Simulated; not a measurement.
# The MXene Zr3N2 with F ends: bands and core levels

Aim: core-level components, unfolded bands and work function of the MXene Zr3N2 with F ends.

Program: an electronic-structure code. Level of theory: DFT, PBE, plane-wave PAW, default files, scalar-relativistic. Results are calculated unless marked as measured.

This is a report of a sequence of runs, with most program output left out.

## Step 1: Set-up

The cell holds 7 atoms: 2 F, 3 Zr and 2 N. Its edges and angles: a = 3.300 Å, b = 3.300 Å, c = 22.300 Å, α = 90.0°, β = 90.0°, γ = 120.0°. It derives from Zr3N2. How the cell was made: MXene sheet; termination: F; lattice typed at the start. Regions: L1, 1 atom (1 F); L2, 1 atom (1 Zr); L3, 1 atom (1 N); in, 2 atoms (1 Zr and 1 N); rest, 2 atoms (1 Zr and 1 F). Vacuum lies along c.

## Step 2: Relaxing the atoms

Levels and vacuum steps follow bond lengths, so the atoms are relaxed first.

input.yaml reads:

```yaml
crystal:
  lattice:
    - [3.3, 0.0, 0.0]
    - [-1.65, 2.8578838325, 0.0]
    - [0.0, 0.0, 22.3]
  atoms:
    - { symbol: F, position: [0.666666667, 0.333333333, 0.66367713] }
    - { symbol: Zr, position: [0.333333333, 0.666666667, 0.607623318] }
    - { symbol: "N", position: [0.0, 0.0, 0.553811659] }
    - { symbol: Zr, position: [0.666666667, 0.333333333, 0.5] }
    - { symbol: "N", position: [0.333333333, 0.666666667, 0.446188341] }
    - { symbol: Zr, position: [0.0, 0.0, 0.392376682] }
    - { symbol: F, position: [0.666666667, 0.333333333, 0.33632287] }
kpoints:
  mp_grid: { grid: [12, 12, 1] }
scf:
  occupations: { method: fermi_dirac, width: 0.05 }
  n_extra_bands: 8
hamiltonian:
  xc: pbe
  pseudopotentials: { kind: paw }
output:
  forces: true
  write_potential: true
  volumetric_format: []
relax:
  f_tol: 0.03
  max_steps: 45
  cell: { fix: [c, alpha, beta] }
```

The run is started by

```
dft run input.yaml --threads 4 --pin off --max-ram 6144MiB --backend cpu --events-out ev --progress --plain --runs-dir out
```

The job ended after 18 s (4 threads of Arm Neoverse V2, shared host; peak memory 0.65 GiB; 68 s of CPU time).

Step by step:

| step | energy less that of the first step (eV) | largest force component (eV/Å) | pressure (GPa) | volume (Å³) |
| --- | --- | --- | --- | --- |
| 1 | 0.0000 | 1.4896 | 2.38 | 210.31 |
| 2 | -0.3545 | 0.1942 | -0.21 | 206.78 |
| 3 | -0.3723 | 0.0515 | -0.04 | 204.26 |
| 4 | -0.3736 | 0.0524 | 0.01 | 203.76 |
| 5 | -0.3742 | 0.0292 | -0.11 | 203.61 |
| 6 | -0.3751 | 0.0024 | 0.02 | 203.10 |
| 7* | -0.3679 | 0.0032 | -0.05 | 203.10 |
| 8 | -0.3682 | 0.0003 | 0.00 | 202.89 |
| 9* | -0.3679 | 0.0002 | 0.00 | 202.89 |

Relaxation steps marked * repeat the geometry before them on a plane-wave basis chosen anew for their cell, so energy and pressure can jump there.

The run keeps the 12 symmetry operations that it works with, so distortions that break them were not tested.

| cell as run | before | after | change |
| --- | --- | --- | --- |
| a (Å) | 3.300 | 3.241 | -1.8 % |
| b (Å) | 3.300 | 3.241 | -1.8 % |

The atoms that moved most (Å, along periodic axes as changes of fractional coordinates times the final cell, across vacuum about the mean position):

| atom | dx | dy | dz | length |
| --- | --- | --- | --- | --- |
| F7 | 0.000 | 0.000 | -0.267 | 0.267 |
| F1 | 0.000 | 0.000 | 0.267 | 0.267 |
| N5 | 0.000 | 0.000 | -0.158 | 0.158 |
| N3 | 0.000 | 0.000 | 0.158 | 0.158 |
| Zr6 | 0.000 | 0.000 | -0.156 | 0.156 |
| Zr2 | 0.000 | 0.000 | 0.156 | 0.156 |

Numbers from this step:

```yaml
free_energy: -14946.2234 eV
energy_at_zero_smearing: -14946.2161 eV
smearing_term_ts: 0.01458 eV
fermi_energy: 4.594 eV
symmetry_operations: 12
pressure: -0.002060 GPa
work_function_upper_face: 3.605 eV
work_function_lower_face: 3.605 eV
```

The relaxation ends with a largest force component of 2.3e-4 eV/Å.

## Step 3: Layer-resolved bands, DOS and potential

The main run: bands along the zone's path, each state's share in the top and middle regions, the DOS and the planar potential.

input.yaml reads:

```yaml
crystal:
  lattice:
    - [3.2412786765, 0.0, 0.0]
    - [-1.6206393383, 2.8070296746, 0.0]
    - [0.0, 0.0, 22.3]
  atoms:
    - { symbol: F, position: [0.6666666667, 0.3333333333, 0.6756547391] }
    - { symbol: Zr, position: [0.3333333333, 0.6666666667, 0.6146369703] }
    - { symbol: "N", position: [0.0, 0.0, 0.5608750038] }
    - { symbol: Zr, position: [0.6666666667, 0.3333333333, 0.5] }
    - { symbol: "N", position: [0.3333333333, 0.6666666667, 0.4391249962] }
    - { symbol: Zr, position: [0.0, 0.0, 0.3853630297] }
    - { symbol: F, position: [0.6666666667, 0.3333333333, 0.3243452609] }
kpoints:
  mp_grid: { grid: [12, 12, 1] }
scf:
  occupations: { method: fermi_dirac, width: 0.05 }
  n_extra_bands: 8
hamiltonian:
  xc: pbe
  pseudopotentials: { kind: paw }
output:
  forces: true
  write_potential: true
  volumetric_format: []
  efg: { contact_densities: true }
  dos:
    projected: true
    de: 0.05
    e_range: [-30, 12]
    method: { smearing: { sigma: 0.15, scheme: gaussian } }
  eigenstates:
    kpoints:
      - [0.33333333, 0.33333333, 0.0]
      - [0.31666667, 0.31666667, 0.0]
      - [0.3, 0.3, 0.0]
      - [0.28333333, 0.28333333, 0.0]
      - [0.26666667, 0.26666667, 0.0]
      - [0.25, 0.25, 0.0]
      # [... 40 more points ...]
      - [0.36666667, 0.26666667, 0.0]
      - [0.35, 0.3, 0.0]
    e_range: [-8.0, 4.0]
    unfold:
      supercell_matrix: [[1, 0, 0], [0, 1, 0], [0, 0, 1]]
      layers:
        axis: 3
        edges: [0.156951, 0.431614, 0.473094, 0.526906, 0.568386, 0.843049]
```

Wall time 7.6 s (4 threads); peak memory 0.69 GiB; 27 s of CPU time.

Numbers from this step:

```yaml
zero_of_energy: Fermi level
share_of_occupied_states_in_no_projected_shell: 0.0039 of the occupied states in the window
dos_at_the_fermi_level: 1.858 states/eV/cell
```

A(k,E), total over k along the path and E. Zero: Fermi level.

Values in eV⁻¹, 12 rows by 16 columns, each cell a mean:
```
2.3 0.6 0.3 1.0 2.2 2.7 3.4 2.9 2.0 2.2 2.6 1.5 1.0 1.3 2.7 2.4
2.5 2.0 1.5 1.8 3.1 3.3 3.4 3.3 2.9 2.6 0.9 0.1 0.1 0.1 0.9 3.0
2.2 1.2 1.0 0.8 0.5 1.7 2.9 2.6 2.2 1.4 1.0 0.5 0.4 0.8 1.0 1.4
0.2 1.5 2.1 1.9 2.1 1.8 0.8 1.1 0.8 0.2 0.3 0.7 0.9 0.5 0.4 0.5
0.1 0.1 0.3 0.5 0.3 0.1 0.1 0.1 0.6 0.8 0.1 0.1 0.1 0.1 0.8 0.1
0.1 0.1 0.1 0.1 0.1 0.1 0.1 0.1 0.1 0.5 1.1 0.4 0.2 0.9 0.2 0.1
0.1 0.1 0.1 0.1 0.1 0.1 0.1 0.1 0.1 0.1 0.2 0.9 1.1 0.4 0.1 0.1
0.2 0.2 0.2 0.3 0.6 1.5 2.2 1.9 1.2 0.9 1.0 1.2 1.2 0.5 0.2 0.2
2.6 2.7 3.3 3.6 3.4 2.6 2.0 2.2 3.0 3.0 2.6 2.5 2.3 2.9 2.8 2.6
3.3 3.3 2.7 2.3 2.1 2.0 1.9 2.0 2.0 2.2 2.5 2.5 2.6 2.7 3.1 3.3
1.4 1.3 1.3 1.4 1.4 1.3 1.3 1.3 1.3 1.4 1.3 1.3 1.3 1.3 1.3 1.4
3.4 3.9 3.9 3.9 4.0 4.2 4.4 4.3 4.1 3.8 3.5 3.9 4.1 4.1 3.8 3.4
```
Columns: k along the path (Å⁻¹) from 0 to 3.06; rows upwards: E (eV) from -7.7 to 1.71.

A(k,E), top over k along the path and E. Zero: Fermi level.

Values in eV⁻¹, 12 rows by 16 columns, each cell a mean:
```
0.89 0.22 0.09 0.37 0.84 0.99 1.19 1.05 0.79 0.88 0.97 0.51 0.31 0.44 1.00 0.99
0.96 0.85 0.63 0.71 1.16 1.33 1.38 1.35 1.11 0.85 0.32 0.05 0.04 0.05 0.32 1.06
0.67 0.40 0.40 0.31 0.17 0.48 0.74 0.68 0.67 0.51 0.38 0.20 0.13 0.30 0.42 0.43
0.06 0.44 0.61 0.54 0.57 0.46 0.21 0.29 0.21 0.07 0.12 0.26 0.32 0.17 0.13 0.14
0.02 0.03 0.07 0.14 0.08 0.04 0.03 0.04 0.16 0.19 0.03 0.03 0.03 0.04 0.21 0.02
0.02 0.02 0.02 0.03 0.03 0.02 0.02 0.02 0.03 0.13 0.26 0.10 0.05 0.23 0.05 0.02
0.02 0.02 0.02 0.02 0.03 0.03 0.04 0.04 0.03 0.03 0.06 0.22 0.27 0.09 0.02 0.02
0.04 0.04 0.04 0.06 0.14 0.37 0.55 0.48 0.27 0.20 0.21 0.25 0.26 0.11 0.04 0.04
0.59 0.59 0.71 0.80 0.80 0.64 0.51 0.56 0.72 0.71 0.63 0.59 0.55 0.65 0.61 0.58
0.63 0.63 0.56 0.50 0.45 0.41 0.38 0.39 0.41 0.47 0.53 0.53 0.56 0.58 0.63 0.63
0.32 0.33 0.34 0.36 0.41 0.45 0.46 0.46 0.43 0.38 0.35 0.35 0.34 0.35 0.34 0.32
1.66 1.88 1.88 1.84 1.89 2.03 2.10 2.07 1.94 1.83 1.69 1.86 1.96 1.94 1.83 1.65
```
Columns: k along the path (Å⁻¹) from 0 to 3.06; rows upwards: E (eV) from -7.7 to 1.71.

A(k,E), middle over k along the path and E. Zero: Fermi level.

Values in eV⁻¹, 12 rows by 16 columns, each cell a mean:
```
0.13 0.08 0.03 0.12 0.24 0.33 0.42 0.34 0.19 0.18 0.35 0.22 0.18 0.20 0.30 0.10
0.18 0.05 0.06 0.11 0.31 0.20 0.14 0.14 0.28 0.44 0.14 0.02 0.01 0.02 0.13 0.33
0.44 0.19 0.05 0.05 0.07 0.43 0.81 0.69 0.44 0.10 0.04 0.02 0.02 0.03 0.04 0.26
0.03 0.31 0.45 0.42 0.50 0.47 0.22 0.31 0.20 0.02 0.02 0.03 0.03 0.02 0.08 0.09
0.01 0.02 0.05 0.11 0.07 0.03 0.02 0.02 0.17 0.20 0.02 0.01 0.01 0.02 0.16 0.01
0.01 0.01 0.01 0.01 0.01 0.01 0.01 0.01 0.01 0.13 0.28 0.10 0.04 0.20 0.03 0.01
0.01 0.01 0.01 0.01 0.01 0.01 0.01 0.01 0.01 0.01 0.05 0.22 0.28 0.07 0.01 0.01
0.02 0.02 0.02 0.03 0.04 0.06 0.06 0.06 0.06 0.06 0.06 0.07 0.08 0.05 0.03 0.02
0.45 0.40 0.41 0.36 0.27 0.19 0.18 0.18 0.23 0.27 0.27 0.27 0.25 0.33 0.42 0.45
0.38 0.40 0.35 0.31 0.29 0.28 0.27 0.27 0.27 0.29 0.33 0.33 0.34 0.35 0.36 0.38
0.07 0.09 0.13 0.18 0.21 0.21 0.21 0.21 0.21 0.21 0.17 0.14 0.13 0.12 0.09 0.07
0.02 0.02 0.03 0.05 0.06 0.04 0.03 0.04 0.05 0.04 0.03 0.03 0.04 0.04 0.03 0.02
```
Columns: k along the path (Å⁻¹) from 0 to 3.06; rows upwards: E (eV) from -7.7 to 1.71.

Peaks of A(k,E) at the labelled points: for each region the eleven nearest the zero at most, each over 6 % of that point's highest, less those above the energy where the solved bands run out; weight and spread sum the levels within three half widths or 0.3 eV, so near peaks share levels. Peaks of the spectral function, the first 40 of 64 rows:

| point | weight on | E (eV) | A (1/eV) | weight near the peak | rms spread of levels (eV) |
| --- | --- | --- | --- | --- | --- |
| K | total | -7.5 | 7.286 | 4 | 0.127 |
| K | total | -6.56 | 3.41 | 1 | 0 |
| K | total | -5.62 | 7.36 | 3 | 0.112 |
| K | total | -5.26 | 8.05 | 3 | 0.063 |
| K | total | 0.06 | 7.068 | 3 | 0.097 |
| K | total | 0.24 | 4.656 | 3 | 0.097 |
| K | total | 0.92 | 4.382 | 3 | 0.11 |
| K | total | 1.14 | 6.971 | 3 | 0.11 |
| K | top | -7.5 | 3.595 | 1.96 | 0.127 |
| K | top | -6.56 | 0.749 | 0.211 | 0 |
| K | top | -5.62 | 1.227 | 0.548 | 0.117 |
| K | top | -5.26 | 1.816 | 0.692 | 0.064 |
| K | top | 0.06 | 2.168 | 0.921 | 0.097 |
| K | top | 0.24 | 1.456 | 0.921 | 0.097 |
| K | top | 0.92 | 1.896 | 1.278 | 0.112 |
| K | top | 1.14 | 2.901 | 1.278 | 0.112 |
| K | middle | -6.56 | 0.163 | 0.046 | 0 |
| K | middle | -5.62 | 0.829 | 0.263 | 0.085 |
| K | middle | -5.26 | 1.525 | 0.491 | 0.037 |
| K | middle | 0.06 | 1.468 | 0.567 | 0.086 |
| K | middle | 1.14 | 0.224 | 0.066 | 0.059 |
| Γ | total | -7.52 | 12.56 | 4 | 0.016 |
| Γ | total | -6.6 | 3.426 | 1 | 0 |
| Γ | total | -5.46 | 6.56 | 2 | 0 |
| Γ | total | -4.82 | 3.635 | 1 | 0 |
| Γ | total | -4.34 | 6.582 | 2 | 0 |
| Γ | total | -0.48 | 9.554 | 3 | 0.007 |
| Γ | total | 0.68 | 8.331 | 3 | 0.046 |
| Γ | total | 1.36 | 4.056 | 1 | 0 |
| Γ | top | -7.52 | 6.088 | 1.944 | 0.016 |
| Γ | top | -6.6 | 1.144 | 0.329 | 0 |
| Γ | top | -5.46 | 1.225 | 0.365 | 0 |
| Γ | top | -4.82 | 1.078 | 0.305 | 0 |
| Γ | top | -4.34 | 1.62 | 0.489 | 0 |
| Γ | top | -0.48 | 2.327 | 0.726 | 0.007 |
| Γ | top | 0.7 | 3.515 | 1.247 | 0.044 |
| Γ | top | 1.36 | 1.595 | 0.412 | 0 |
| Γ | middle | -6.6 | 0.624 | 0.193 | 0 |
| Γ | middle | -5.46 | 0.941 | 0.292 | 0 |
| Γ | middle | -4.82 | 0.27 | 0.075 | 0 |

The DOS has structure finer than the step of the table below, so its rows give means over 1 eV, whole bins alone (the curve runs from -30.0 to 1.43 eV). Peaks (eV: height): total -28.3: 12.9, -27.6: 12.5, -25.6: 14.3, -7.6: 22.2; F 2p -7.6: 19.2; Zr 4d -5.5: 3.38, -0.5: 2.40, 0.2: 3.36, 0.8: 3.07; N 2p -6.6: 2.81, -5.5: 7.75; Zr 5s -15.6: 0.414, -15.2: 0.378, -7.7: 0.422, -6.6: 0.512.

Table of DOS by E, zero at the Fermi level; means over each step; 7 of 9 lines; values in states/eV/cell:

| E (eV) | total | F 2p | Zr 4d | N 2p | Zr 5s | Zr 5p | N 2s |
| --- | --- | --- | --- | --- | --- | --- | --- |
| -29 | 4.40 | 0.0234 | 0.0623 | 0.0522 | 0.0629 | 0 | 0.0584 |
| -28 | 11.6 | 0.0320 | 0.0948 | 0.142 | 0.0699 | 0 | 0.0469 |
| -27 | 2.03 | 5.8e-4 | 0.00970 | 0.0171 | 0.00465 | 0 | 0.00147 |
| -26 | 2.85 | 0.00123 | 0.0966 | 0.00223 | 0.0597 | 0.372 | 8.7e-4 |
| -25 | 1.15 | 4.8e-4 | 0.0395 | 9.0e-4 | 0.0219 | 0.151 | 3.1e-4 |
| -24 | 0 | 0 | 0 | 0 | 0 | 0 | 0 |
| -23 | 0 | 0 | 0 | 0 | 0 | 0 | 0 |
| -22 | 0 | 0 | 0 | 0 | 0 | 0 | 0 |
| -21 | 0 | 0 | 0 | 0 | 0 | 0 | 0 |
| -20 | 0 | 0 | 0 | 0 | 0 | 0 | 0 |
| -19 | 0 | 0 | 0 | 0 | 0 | 0 | 0 |
| -18 | 0 | 0 | 0 | 0 | 0 | 0 | 0 |
| -17 | 0 | 0 | 0 | 0 | 8.0e-7 | 0 | 0 |
| -16 | 1.40 | 0.00114 | 0.240 | 7.6e-4 | 0.188 | 0.0581 | 0.905 |
| -15 | 2.60 | 0.00238 | 0.416 | 0.00208 | 0.170 | 0.139 | 1.86 |
| -14 | 0 | 0 | 0 | 0 | 0 | 0 | 8.4e-6 |
| -13 | 0 | 0 | 0 | 0 | 0 | 0 | 0 |
| -12 | 0 | 0 | 0 | 0 | 0 | 0 | 0 |
| -11 | 0 | 0 | 0 | 0 | 0 | 0 | 0 |
| -10 | 0 | 0 | 0 | 0 | 0 | 0 | 0 |
| -9 | 0.0850 | 0.0582 | 0.0138 | 0.00676 | 0.00561 | 2.1e-4 | 1.2e-4 |
| -8 | 9.80 | 8.07 | 0.982 | 0.343 | 0.253 | 0.0518 | 0.0289 |
| -7 | 3.40 | 2.10 | 0.470 | 0.635 | 0.122 | 0.0340 | 0.0156 |
| -6 | 3.45 | 0.326 | 0.871 | 2.02 | 0.126 | 0.0652 | 0.0137 |
| -5 | 6.87 | 0.347 | 1.81 | 4.38 | 0.0720 | 0.172 | 0.0196 |
| -4 | 0.395 | 0.0216 | 0.0821 | 0.280 | 7.0e-4 | 0.00624 | 2.3e-4 |
| -3 | 0.509 | 0.0227 | 0.452 | 0.0291 | 1.9e-4 | 4.1e-4 | 6.0e-5 |
| -2 | 0.878 | 0.0386 | 0.753 | 0.0717 | 0.00142 | 3.2e-4 | 5.4e-4 |
| -1 | 1.56 | 0.0594 | 1.28 | 0.173 | 0.0127 | 0.00135 | 0.00306 |
| 0 | 2.63 | 0.112 | 2.18 | 0.254 | 0.0213 | 0.00278 | 0.00422 |

Sums over each group's atoms; a table of it gives point samples, which can step over narrow peaks. DOS of the group against E, zero at the Fermi level; 7 of 20 lines; values in states/eV:

| E (eV) | layer 1: F 2p | other layers: F 2p | layer 3: N 2p | inner group: N 2p | layer 2: Zr 4d | other layers: Zr 4d | inner group: Zr 4d |
| --- | --- | --- | --- | --- | --- | --- | --- |
| -28 | 0.0176 | 0.0176 | 0.0715 | 0.0715 | 0.0258 | 0.0258 | 0.0270 |
| -26 | 2.6e-5 | 2.6e-5 | 4.3e-5 | 4.3e-5 | 0.00179 | 0.00179 | 2.8e-5 |
| -24 | 0 | 0 | 0 | 0 | 0 | 0 | 0 |
| -22 | 0 | 0 | 0 | 0 | 0 | 0 | 0 |
| -20 | 0 | 0 | 0 | 0 | 0 | 0 | 0 |
| -18 | 0 | 0 | 0 | 0 | 0 | 0 | 0 |
| -16 | 2.9e-4 | 2.9e-4 | 2.2e-4 | 2.2e-4 | 0.00993 | 0.00993 | 0.0141 |
| -14 | 0 | 0 | 0 | 0 | 0 | 0 | 0 |
| -12 | 0 | 0 | 0 | 0 | 0 | 0 | 0 |
| -10 | 0 | 0 | 0 | 0 | 0 | 0 | 0 |
| -8 | 3.20 | 3.20 | 0.144 | 0.144 | 0.424 | 0.424 | 0.0683 |
| -6 | 0.0165 | 0.0165 | 0.101 | 0.101 | 0.0108 | 0.0108 | 0.0582 |
| -4 | 9.1e-4 | 9.1e-4 | 0.00988 | 0.00988 | 0.00245 | 0.00245 | 2.4e-4 |
| -2 | 0.0231 | 0.0231 | 0.0506 | 0.0506 | 0.220 | 0.220 | 0.355 |
| 0 | 0.0499 | 0.0499 | 0.106 | 0.106 | 0.761 | 0.761 | 0.367 |

Simulated valence spectra by photon energy, shown to 13 eV, since a deeper line would dwarf them at some energies; the 100 % can be that line's tail at the edge; this run's widths, added to any smearing of the DOS itself: Gaussian 0.1 eV, Lorentzian 0.1 eV plus 0.05 an eV of depth. Intensity against binding energy, zero at the Fermi level; values in % of the maximum within 13 eV:

| binding energy (eV) | 21.2 eV | 150 eV | 1486.7 eV | 5950 eV | 8047.8 eV |
| --- | --- | --- | --- | --- | --- |
| -1.0 | 0.862 | 0.321 | 1.72 | 3.66 | 4.10 |
| -0.5 | 1.60 | 0.475 | 2.73 | 4.77 | 5.13 |
| 0.0 | 16.3 | 3.24 | 22.7 | 25.4 | 23.7 |
| 0.5 | 50.2 | 9.46 | 68.1 | 73.3 | 67.2 |
| 1.0 | 26.4 | 5.03 | 36.9 | 40.2 | 37.0 |
| 1.5 | 18.1 | 3.49 | 25.7 | 28.6 | 26.4 |
| 2.0 | 18.4 | 3.71 | 25.6 | 28.5 | 26.3 |
| 2.5 | 12.9 | 2.74 | 18.2 | 21.0 | 19.7 |
| 3.0 | 11.5 | 2.59 | 15.9 | 18.8 | 17.9 |
| 3.5 | 5.62 | 1.77 | 6.85 | 9.78 | 10.1 |
| 4.0 | 8.72 | 2.89 | 8.11 | 11.3 | 11.6 |
| 4.5 | 35.1 | 10.2 | 27.3 | 31.3 | 30.3 |
| 5.0 | 76.0 | 21.1 | 60.7 | 68.2 | 65.7 |
| 5.5 | 96.6 | 27.4 | 78.1 | 89.5 | 87.6 |
| 6.0 | 31.0 | 11.5 | 27.2 | 35.3 | 36.8 |
| 6.5 | 37.7 | 18.1 | 35.7 | 52.0 | 57.5 |
| 7.0 | 29.5 | 24.1 | 30.1 | 36.0 | 37.8 |
| 7.5 | 87.8 | 90.9 | 90.6 | 88.9 | 88.0 |
| 8.0 | 69.3 | 69.3 | 73.5 | 78.4 | 80.3 |
| 8.5 | 27.1 | 25.9 | 29.9 | 36.1 | 38.2 |
| 9.0 | 8.17 | 7.72 | 10.3 | 15.3 | 16.7 |
| 9.5 | 3.98 | 3.73 | 6.06 | 11.2 | 12.5 |
| 10.0 | 2.43 | 2.29 | 4.65 | 10.0 | 11.5 |
| 10.5 | 1.66 | 1.61 | 4.08 | 9.79 | 11.3 |
| 11.0 | 1.22 | 1.25 | 3.89 | 10.0 | 11.7 |
| 11.5 | - | 1.04 | 3.93 | 10.6 | 12.4 |
| 12.0 | - | 0.940 | 4.17 | 11.5 | 13.5 |
| 12.5 | - | 0.919 | 4.65 | 12.8 | 15.0 |

Maxima picked by a test of local sharpness, so broad peaks and shoulders can be missing; peaks within 0.45 eV of a curve's cut are left out. Valence peaks, by row:

| photon energy (eV) | binding energy (eV) | height (% of the maximum within 13 eV) | main shell | its share (%) |
| --- | --- | --- | --- | --- |
| 21.2 | 7.65 | 96.38 | F 2p | 74.5 |
| 21.2 | 6.55 | 38.73 | Zr 4d | 38.29 |
| 21.2 | 5.4 | 100 | N 2p | 51.25 |
| 21.2 | 2.75 | 16.23 | Zr 4d | 88.2 |
| 21.2 | 2.1 | 18.81 | Zr 4d | 89.8 |
| 21.2 | 1.65 | 20.67 | Zr 4d | 91.5 |
| 21.2 | 0.5 | 50.63 | Zr 4d | 90.22 |
| 150 | 28.15 | 24.01 | Zr 4p | 85.38 |
| 150 | 25.6 | 19.78 | F 2s | 85.94 |
| 150 | 15.35 | 11.36 | N 2s | 84.33 |
| 150 | 7.6 | 100 | F 2p | 94.8 |
| 150 | 5.45 | 27.99 | N 2p | 51.4 |
| 150 | 0.5 | 9.547 | Zr 4d | 72.78 |
| 1487 | 28.1 | 685.5 | Zr 4p | 97.18 |
| 1487 | 15.35 | 62.34 | N 2s | 70.28 |
| 1487 | 7.65 | 100 | F 2p | 62.68 |
| 1487 | 6.55 | 36.84 | Zr 4d | 58.49 |
| 1487 | 5.45 | 80.53 | Zr 4d | 79.02 |
| 1487 | 2.75 | 22.63 | Zr 4d | 92.15 |
| 1487 | 2.1 | 26.32 | Zr 4d | 93.4 |
| 1487 | 1.65 | 29.18 | Zr 4d | 94.24 |
| 1487 | 0.5 | 68.73 | Zr 4d | 95.51 |
| 5950 | 28.05 | 2706 | Zr 4p | 98.39 |
| 5950 | 15.35 | 129.6 | N 2s | 66.85 |
| 5950 | 7.65 | 100 | F 2p | 39.68 |
| 5950 | 6.55 | 53.44 | Zr 4d | 41.01 |
| 5950 | 5.45 | 91.78 | Zr 4d | 70.64 |
| 5950 | 2.75 | 25.52 | Zr 4d | 83.15 |
| 5950 | 2.1 | 29.17 | Zr 4d | 85.73 |
| 5950 | 1.65 | 32.07 | Zr 4d | 87.26 |
| 5950 | 0.5 | 73.9 | Zr 4d | 90.13 |
| 8048 | 28.05 | 3260 | Zr 4p | 98.46 |
| 8048 | 15.35 | 146.8 | N 2s | 65.06 |
| 8048 | 7.65 | 100 | F 2p | 33.72 |
| 8048 | 6.55 | 59.18 | Zr 5s | 42.69 |
| 8048 | 5.45 | 89.47 | Zr 4d | 63.96 |
| 8048 | 2.75 | 23.79 | Zr 4d | 78.76 |
| 8048 | 2.1 | 26.97 | Zr 4d | 81.86 |
| 8048 | 1.65 | 29.52 | Zr 4d | 83.68 |
| 8048 | 0.5 | 67.78 | Zr 4d | 86.71 |

From the Fermi level. Table of planar mean, electrostatic potential by z:

z (Å), planar mean, electrostatic potential (eV) and a bar from the least value:
```
        0        3.6 ##############################
        1        3.6 ##############################
        2        3.6 ##############################
        3        3.6 ##############################
        4        3.6 ##############################
        5        3.6 ##############################
        6        3.4 ##############################
        7       -4.2 ###################
        8      -11.1 ##########
        9      -14.7 #####
       10       -8.6 #############
       11      -18.1 
       12       -7.5 ###############
       13      -10.4 ###########
       14      -17.1 #
       15       -6.7 ################
       16        3.1 #############################
       17        3.6 ##############################
       18        3.6 ##############################
       19        3.6 ##############################
       20        3.6 ##############################
       21        3.6 ##############################
       22        3.6 ##############################
```

(Part 1 of 2 ends here.)

[Logs are printed without paths, hosts, clocks, repeated set-up lines and the standing remarks that a program may print on its own settings, such as how far it seeks lower states.]

[Hosts, paths, dates, database ids (printed as entryN), source tags and the programs' standing remarks are cut or masked in the printed files.]

[Maps of the electrostatic potential energy from the program leave out the sawtooth potential of an applied field or a dipole correction, so their vacuum need not be flat; work functions include it.]
